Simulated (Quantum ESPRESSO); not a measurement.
# Calculated records

**Magnetic state of two Cr on Al sites of AlN, 3.07 Å apart from several starts**

The cell holds 16 atoms: 2 Cr, 8 N and 6 Al. Its edges and angles: a = 6.224 Å, b = 6.224 Å, c = 4.982 Å, α = 90.0°, β = 90.0°, γ = 120.0°. It derives from AlN.

```
method                  : PBE with U = 3.5 eV on Cr d (ortho-atomic projectors); plane waves with GBRV 1.5 PBE potentials, no spin-orbit coupling (and 1 further level or step)
program                 : Quantum ESPRESSO 7.5
settings of one run     : GBRV 1.5 PBE, cutoff 544.23 eV, 5×5×5 k-mesh, 64 bands, fermi-dirac occupations, smearing width 0.05 eV, collinear spin, SCF threshold 3.20e-8, Hubbard form dudarev, Hubbard projectors ortho-atomic, mesh matched on, starting moments on Cr, summing to 8 μB
cost                    : 2 runs, 8.3 min in all on 4 MPI ranks of Intel Xeon at 2.60GHz (Ice Lake), shared host (the runs of this entry)
notes                   : The run is spin-polarised, with a total moment of 6.00 μB a cell (absolute 6.86).
lowest state found      : ferromagnetic (from ferro ++)
largest site moment     : 2.35 μB
next state with moments : antiferromagnetic, 230 meV a seeded atom higher
```

This is the lowest of 2 collinear or spinless starts, no proof of the ground state. The cell was built by rule and the atoms were not relaxed, which can move these energies.

[Logs and program files are shortened in this print: banners, set-up blocks, solver, clock and traceback lines can be left out without a mark of their own.]

[Logs are printed without paths, hosts, clocks, repeated set-up lines and the standing remarks that a program may print on its own settings, such as how far it seeks lower states.]

[Hosts, paths, dates, database ids (printed as entryN), source tags and the programs' standing remarks are cut or masked in the printed files.]

[Where a cell is said to come from a database of computed structures, the database is the Materials Project.]
